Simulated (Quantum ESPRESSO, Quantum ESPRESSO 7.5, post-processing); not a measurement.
# 1T-BiTeBr, 1 layer, stepped through the field along the normal

Wanted: a table for 1T-BiTeBr, 1 layer against the field along the normal, and what can be fitted to it.

Main program and level: Quantum ESPRESSO 7.5; plane-wave DFT, PBE, GBRV ultrasoft pseudopotentials (geometry by pw.x at PBE-D3(BJ), GBRV ultrasoft).

This is a report of a sequence of runs, with most program output left out.

## (1) The starting structure

The cell holds 3 atoms: 1 Br, 1 Bi and 1 Te. Its edges and angles: a = 4.296 Å, b = 4.296 Å, c = 20.111 Å, α = 90.0°, β = 90.0°, γ = 120.0°. It derives from BiTeBr. Vacuum lies along c.

Set-up: Cell and atoms are relaxed without a field with a D3(BJ) correction and then held. Sawtooth field with dipole correction, 17 Å of vacuum in the starting cell, Fermi-Dirac smearing of 0.002 Ry; bands along a path at each field.

Members -0.05, 0.1, -0.1, 0.2, -0.2, 0.3 and -0.3 took the same steps and show in the table alone.

This sheet is a model structure: its symmetry is held, and its stability is not tested here.

## (2) Relaxing cell and ions of the reference

What the set-up leaves free in this member is relaxed.

Input file ref.relax.in:

```
&control
  prefix = 'ref.relax'
  outdir = './out'
  pseudo_dir = './pseudo'
  nstep = 80
  forc_conv_thr = 0.0004
  calculation = 'vc-relax'
  etot_conv_thr = 1e-06
/
&system
  ibrav = 0
  nat = 3
  ntyp = 3
  ecutwfc = 50
  ecutrho = 250
  vdw_corr = 'grimme-d3'
  dftd3_version = 4
  occupations = 'smearing'
  smearing = 'fd'
  degauss = 0.004
/
&electrons
  conv_thr = 1e-09
  mixing_beta = 0.4
  electron_maxstep = 120
  mixing_mode = 'plain'
/
&ions
/
&cell
  cell_dofree = '2Dxy'
  press_conv_thr = 0.3
/
ATOMIC_SPECIES
  Br  79.9040  br_pbe_v1.4.uspp.F.UPF
  Bi  208.9804  bi_pbe_v1.uspp.F.UPF
  Te  127.6000  te_pbe_v1.uspp.F.UPF
CELL_PARAMETERS angstrom
  4.29650000000000 0.00000000000000 0.00000000000000
  -2.14825000000000 3.72087814735984 0.00000000000000
  0.00000000000000 0.00000000000000 20.11082310012416
ATOMIC_POSITIONS crystal
  Br  0.666666666700 0.333333333300 0.422657986582
  Bi  0.000000000000 0.000000000000 0.495460861673
  Te  0.333333333300 0.666666666700 0.577342013418
K_POINTS automatic
  6 6 1 0 0 0
```

Command:

```bash
$ OMP_NUM_THREADS=1 mpirun -n 4 pw.x -nk 2 -in ref.relax.in > ref.relax.out
```

It took 4.8 min on 4 MPI ranks of Arm Neoverse V1, shared host; peak memory 0.83 GiB.

The steps of the relaxation:

| step | energy less that of the first step (eV) | largest force (eV/Å) | volume (Å³) |
| --- | --- | --- | --- |
| 1 | 0.0000 | 1.6224 | 321.51 |
| 2 | -0.0923 | 1.3532 | 323.31 |
| 3 | -0.1733 | 1.0755 | 325.16 |
| 4 | -0.2591 | 0.6908 | 327.73 |
| 5 | -0.3176 | 0.1784 | 331.20 |
| 6 | -0.3214 | 0.0763 | 331.76 |
| 7 | -0.3225 | 0.0474 | 331.52 |
| 8 | -0.3243 | 0.0163 | 330.82 |
| 9 | -0.3275 | 0.0271 | 329.19 |
| 10 | -0.3313 | 0.0663 | 326.76 |
| 11 | -0.3353 | 0.0977 | 323.14 |
| 12 | -0.3380 | 0.0961 | 318.43 |
| 13 | -0.3386 | 0.0607 | 317.77 |
| 14 | -0.3388 | 0.0176 | 317.72 |
| 15 | -0.3388 | 0.0086 | 317.86 |
| 16 | -0.3389 | 0.0088 | 317.86 |

| cell as run | before | after | change |
| --- | --- | --- | --- |
| a (Å) | 4.296 | 4.272 | -0.6 % |
| b (Å) | 4.296 | 4.272 | -0.6 % |

The atoms that moved most (Å, along periodic axes as changes of fractional coordinates times the final cell, across vacuum about the mean position):

| atom | dx | dy | dz | length |
| --- | --- | --- | --- | --- |
| Br1 | 0.000 | 0.000 | -0.291 | 0.291 |
| Te3 | 0.000 | 0.000 | 0.208 | 0.208 |
| Bi2 | 0.000 | 0.000 | 0.083 | 0.083 |

The relaxed structure:

```
Br Bi Te
1.0
     4.27206    0.00000    0.00000
    -2.13603    3.69971    0.00000
     0.00000    0.00000   20.11082
Br Bi Te
1 1 1
Direct
  0.66667 0.33333 0.40819
  0.00000 0.00000 0.49960
  0.33333 0.66667 0.58767
```

 The last row is no step: it is a fresh SCF in the final cell with a new plane-wave basis, -0 meV from the row before.

This step gave:

```
free energy  : -3520.9277 eV
Fermi energy : -1.528 eV
```

## (3) SCF with pw.x, 0 V/Å

The self-consistent run of this member.

Level of this step: plane-wave DFT, PBE, GBRV ultrasoft pseudopotentials (Quantum ESPRESSO 7.5).

Input file m0.scf.in:

```
&control
  prefix = 'm0.scf'
  outdir = './out'
  pseudo_dir = './pseudo'
  calculation = 'scf'
  tprnfor = .true.
  tefield = .true.
  dipfield = .true.
/
&system
  ibrav = 0
  nat = 3
  ntyp = 3
  ecutwfc = 40
  ecutrho = 200
  occupations = 'smearing'
  smearing = 'fd'
  degauss = 0.002
  edir = 3
  emaxpos = 0.97
  eopreg = 0.04
  eamp = 0.0
  nbnd = 20
/
&electrons
  conv_thr = 1e-09
  mixing_beta = 0.4
  electron_maxstep = 120
  mixing_mode = 'plain'
/
ATOMIC_SPECIES
  Br  79.9040  br_pbe_v1.4.uspp.F.UPF
  Bi  208.9804  bi_pbe_v1.uspp.F.UPF
  Te  127.6000  te_pbe_v1.uspp.F.UPF
CELL_PARAMETERS angstrom
  4.27206169500000 0.00000000000000 0.00000000000000
  -2.13603084800000 3.69971395500000 0.00000000000000
  0.00000000000000 0.00000000000000 20.11082310000000
ATOMIC_POSITIONS crystal
  Br  0.666666666700 0.333333333300 0.408191970500
  Bi  0.000000000000 0.000000000000 0.499600689300
  Te  0.333333333300 0.666666666700 0.587668201900
K_POINTS automatic
  6 6 1 0 0 0
```

Command:

```bash
$ OMP_NUM_THREADS=1 mpirun -n 4 pw.x -nk 2 -in m0.scf.in > m0.scf.out
```

It took 33 s on 4 MPI ranks; peak memory 0.62 GiB; 2.2 min of CPU time.

Numbers from this step:

| Item | Value |
| --- | --- |
| free energy | -3520.1649 eV |
| Fermi energy | -1.619 eV |
| dipole along the normal | 0.06981 e·Å |
| valence top, on the run's zero | -2.483 eV |
| conduction bottom, on the run's zero | -0.7185 eV |
| gap by band count | 1.765 eV |

## (4) Potential by pp.x, 0 V/Å

plot_num = 11 writes the bare and Hartree potential, from which vacuum levels or, in a crystal, the mean potential are read.

Input file m0.pot.in:

```
&inputpp
  prefix = 'm0.scf'
  outdir = './out'
  filplot = 'm0.pot.dat'
  plot_num = 11
/
```

Command:

```bash
$ OMP_NUM_THREADS=1 mpirun -n 4 pp.x -in m0.pot.in > m0.pot.out
```

Run time: 1.3 s. Hardware: 4 MPI ranks; peak memory 0.12 GiB; 4.8 s of CPU time.

This step gave:

```
slope of the potential above                                          : 6.37e-5 eV/Å
upper vacuum line continued to the top atoms, over the valence top    : 5.746 eV
slope of the potential below                                          : 6.17e-6 eV/Å
lower vacuum line continued to the bottom atoms, over the valence top : 6.545 eV
vacuum level at the upper face over the valence top of the mesh       : 5.746 eV
vacuum level at the lower face over the valence top of the mesh       : 6.545 eV
```

Electrostatic potential energy of an electron, with the sawtooth; zero at the highest filled level of the SCF mesh. The potential energy, planar mean by z:

| z (Å) | potential energy, planar mean (eV) |
| --- | --- |
| 0.0 | 6.35 |
| 0.5 | 6.55 |
| 1.0 | 6.55 |
| 1.5 | 6.55 |
| 2.0 | 6.55 |
| 2.5 | 6.55 |
| 3.0 | 6.55 |
| 3.5 | 6.55 |
| 4.0 | 6.55 |
| 4.5 | 6.54 |
| 5.0 | 6.54 |
| 5.5 | 6.54 |
| 6.0 | 6.51 |
| 6.5 | 6.39 |
| 7.0 | 5.76 |
| 7.5 | 2.86 |
| 8.0 | 6.36 |
| 8.5 | 4.05 |
| 9.0 | -0.0601 |
| 9.5 | -5.17 |
| 10.0 | -11.5 |
| 10.5 | -7.48 |
| 11.0 | -0.371 |
| 11.5 | 12.7 |
| 12.0 | 15.9 |
| 12.5 | 5.43 |
| 13.0 | 4.06 |
| 13.5 | 5.33 |
| 14.0 | 5.64 |
| 14.5 | 5.72 |
| 15.0 | 5.74 |
| 15.5 | 5.74 |
| 16.0 | 5.75 |
| 16.5 | 5.75 |
| 17.0 | 5.75 |
| 17.5 | 5.75 |
| 18.0 | 5.75 |
| 18.5 | 5.75 |
| 19.0 | 5.75 |
| 19.5 | 5.77 |

## (5) Bands along a path, 0 V/Å

Bands along a path place the edges.

m0.bands.in is the input of step 3 with these lines changed:

```diff
@@ -1,7 +1,6 @@
 &control
-  prefix = 'm0.scf'
+  prefix = 'm0.bands'
   outdir = './out'
   pseudo_dir = './pseudo'
-  calculation = 'scf'
-  tprnfor = .true.
+  calculation = 'bands'
   tefield = .true.
@@ -25,6 +24,6 @@
 &electrons
-  conv_thr = 1e-09
+  conv_thr = 1e-07
   mixing_beta = 0.4
   electron_maxstep = 120
-  mixing_mode = 'plain'
+  mixing_mode = 'local-TF'
 /
@@ -42,3 +41,7 @@
   Te  0.333333333300 0.666666666700 0.587668201900
-K_POINTS automatic
-  6 6 1 0 0 0
+K_POINTS crystal_b
+4
+  0.0000000000 0.0000000000 0.0000000000 10
+  0.5000000000 0.0000000000 0.0000000000 10
+  0.3333333333 0.3333333333 0.0000000000 10
+  0.0000000000 0.0000000000 0.0000000000 1
```

Command:

```bash
$ cp -r out/m0.scf.save out/m0.bands.save
$ cp out/m0.scf.xml out/m0.bands.xml
$ OMP_NUM_THREADS=1 mpirun -n 4 pw.x -nk 4 -in m0.bands.in > m0.bands.out
```

It took 24 s on 4 MPI ranks; peak memory 0.41 GiB; 96 s of CPU time.

Read from the output:

| Item | Value |
| --- | --- |
| valence top, on the run's zero | -2.443 eV |
| gap by band count | 1.725 eV |

Band numbers count within the set of bands kept for display. Electronic bands along the path, in eV, zero at the highest filled level of the SCF mesh; v1 is the highest filled band, c1 the lowest empty one:

| point | v4 | v3 | v2 | v1 | c1 | c2 | c3 | c4 |
| --- | --- | --- | --- | --- | --- | --- | --- | --- |
| Γ | -1.46 | -0.37 | -0.12 | -0.12 | 1.76 | 2.69 | 2.69 | 5.20 |
| halfway | -1.93 | -1.13 | -0.48 | -0.21 | 2.35 | 3.31 | 3.64 | 5.73 |
| M | -2.33 | -1.22 | -0.77 | -0.72 | 2.62 | 3.57 | 3.60 | 5.39 |
| halfway | -2.58 | -1.22 | -0.99 | -0.47 | 3.15 | 3.38 | 3.82 | 5.92 |
| K | -3.01 | -1.29 | -0.96 | -0.44 | 2.98 | 3.82 | 4.07 | 7.22 |
| halfway | -1.91 | -1.12 | -0.85 | -0.06 | 2.87 | 3.07 | 3.74 | 5.92 |
| Γ | -1.46 | -0.37 | -0.12 | -0.12 | 1.76 | 2.69 | 2.69 | 5.20 |

Along this path the valence top lies between K and Γ and the conduction bottom at Γ.

## (6) Self-consistent run, 0.05 V/Å

m1.scf.in is the input of step 3 with these lines changed:

```diff
@@ -1,3 +1,3 @@
 &control
-  prefix = 'm0.scf'
+  prefix = 'm1.scf'
   outdir = './out'
@@ -21,3 +21,3 @@
   eopreg = 0.04
-  eamp = 0.0
+  eamp = 0.00097235
   nbnd = 20
@@ -29,2 +29,3 @@
   mixing_mode = 'plain'
+  startingpot = 'file'
 /
```

Command:

```bash
$ cp -r out/m0.scf.save out/m1.scf.save
$ OMP_NUM_THREADS=1 mpirun -n 4 pw.x -nk 2 -in m1.scf.in > m1.scf.out
```

Wall time 27 s (4 MPI ranks); peak memory 0.63 GiB; 1.8 min of CPU time.

Read from the output:

| Item | Value |
| --- | --- |
| free energy | -3520.1690 eV |
| Fermi energy | -1.559 eV |
| dipole along the normal | 0.09431 e·Å |
| valence top, on the run's zero | -2.468 eV |
| conduction bottom, on the run's zero | -0.7052 eV |
| gap by band count | 1.763 eV |

## (7) Self-consistent run, 0.4 V/Å

m9.scf.in is the input of step 6 with these lines changed:

```diff
@@ -1,3 +1,3 @@
 &control
-  prefix = 'm1.scf'
+  prefix = 'm9.scf'
   outdir = './out'
@@ -21,3 +21,3 @@
   eopreg = 0.04
-  eamp = 0.00097235
+  eamp = 0.00777876
   nbnd = 20
```

Command:

```bash
$ cp -r out/m0.scf.save out/m9.scf.save
$ OMP_NUM_THREADS=1 mpirun -n 4 pw.x -nk 2 -in m9.scf.in > m9.scf.out
```

Run time: 33 s. Hardware: 4 MPI ranks; peak memory 0.64 GiB; 2.2 min of CPU time.

Read from the output:

| Item | Value |
| --- | --- |
| free energy | -3520.2320 eV |
| Fermi energy | -1.529 eV |
| dipole along the normal | 0.2657 e·Å |
| valence top, on the run's zero | -2.366 eV |
| conduction bottom, on the run's zero | -0.6192 eV |
| gap by band count | 1.747 eV |

## (8) Ground state, -0.4 V/Å

m10.scf.in is the input of step 7 with these lines changed:

```diff
@@ -1,3 +1,3 @@
 &control
-  prefix = 'm9.scf'
+  prefix = 'm10.scf'
   outdir = './out'
@@ -21,3 +21,3 @@
   eopreg = 0.04
-  eamp = 0.00777876
+  eamp = -0.00777876
   nbnd = 20
```

Command:

```bash
$ cp -r out/m0.scf.save out/m10.scf.save
$ OMP_NUM_THREADS=1 mpirun -n 4 pw.x -nk 2 -in m10.scf.in > m10.scf.out
```

Elapsed: 31 s, on 4 MPI ranks; peak memory 0.63 GiB; 2 min of CPU time.

Numbers from this step:

| Quantity | Value |
| --- | --- |
| free energy | -3520.1763 eV |
| Fermi energy | -1.448 eV |
| dipole along the normal | -0.1271 e·Å |
| valence top, on the run's zero | -2.613 eV |
| conduction bottom, on the run's zero | -0.8339 eV |
| gap by band count | 1.779 eV |

## (9) The series side by side

The series in one table, energies over the lowest:

| the field along the normal | dipole (e Å) | gap along the path (eV) | upper vacuum line at the top atoms, over the zero (eV) | lower vacuum line at the bottom atoms, over the zero (eV) | energy (eV) |
| --- | --- | --- | --- | --- | --- |
| -0.4 V/Å | -0.1271 | 1.739 | 6.261 | 6.251 | 0.0557 |
| -0.3 V/Å | -0.07768 | 1.736 | 6.13 | 6.324 | 0.0659 |
| -0.2 V/Å | -0.02844 | 1.732 | 6 | 6.397 | 0.0713 |
| -0.1 V/Å | 0.02078 | 1.729 | 5.872 | 6.471 | 0.0716 |
| -0.05 V/Å | 0.04528 | 1.727 | 5.809 | 6.508 | 0.0700 |
| 0 V/Å | 0.06981 | 1.725 | 5.746 | 6.545 | 0.0671 |
| 0.05 V/Å | 0.09431 | 1.723 | 5.683 | 6.583 | 0.0630 |
| 0.1 V/Å | 0.1188 | 1.721 | 5.621 | 6.621 | 0.0577 |
| 0.2 V/Å | 0.1678 | 1.717 | 5.498 | 6.698 | 0.0433 |
| 0.3 V/Å | 0.2167 | 1.712 | 5.376 | 6.775 | 0.0241 |
| 0.4 V/Å | 0.2657 | 1.708 | 5.255 | 6.854 | 0.0000 |

## (10) The arithmetic

4πα/A = 180.95 × 0.4902 e Å²/V / 15.805 Å² = 5.61 Å.

In linear response the energy changes by −(p₀ + p)E/2: at 0.2 V/Å, −(0.0698 + 0.1678) × 0.2/2 = -0.0238 eV; the runs give -0.0238 eV.

## (11) Outcome

| Item | Value |
| --- | --- |
| 4πα/A from the weak fields | 5.61 Å |
| gap along the path, at -0.4 V/Å and at 0.4 V/Å | 1.74, 1.71 eV |
| upper vacuum line at the top atoms, over the zero, at -0.4 V/Å and at 0.4 V/Å | 6.26, 5.26 eV |
| lower vacuum line at the bottom atoms, over the zero, at -0.4 V/Å and at 0.4 V/Å | 6.25, 6.85 eV |

In words: The series holds 11 members; 4πα/A from the weak fields: 5.61 Å (PBE, GBRV ultrasoft). The strongest fields leave the weak-field line by 0.4 % of the induced dipole. From -0.4 V/Å to 0.4 V/Å the gap along the path falls from 1.74 to 1.71 eV. From -0.4 V/Å to 0.4 V/Å the upper vacuum line at the top atoms, over the zero falls from 6.26 to 5.26 eV. From -0.4 V/Å to 0.4 V/Å the lower vacuum line at the bottom atoms, over the zero rises from 6.25 to 6.85 eV. Ions are held; semilocal gaps are too small; in strong fields empty levels can belong to the vacuum.

[Logs are printed without paths, hosts, clocks, repeated set-up lines and the standing remarks that a program may print on its own settings, such as how far it seeks lower states.]

[Hosts, paths, dates, database ids (printed as entryN), source tags and the programs' standing remarks are cut or masked in the printed files.]

[Maps of the electrostatic potential energy from the unnamed code leave out the sawtooth potential of an applied field or a dipole correction, so their vacuum need not be flat; planar profiles and work functions include it.]
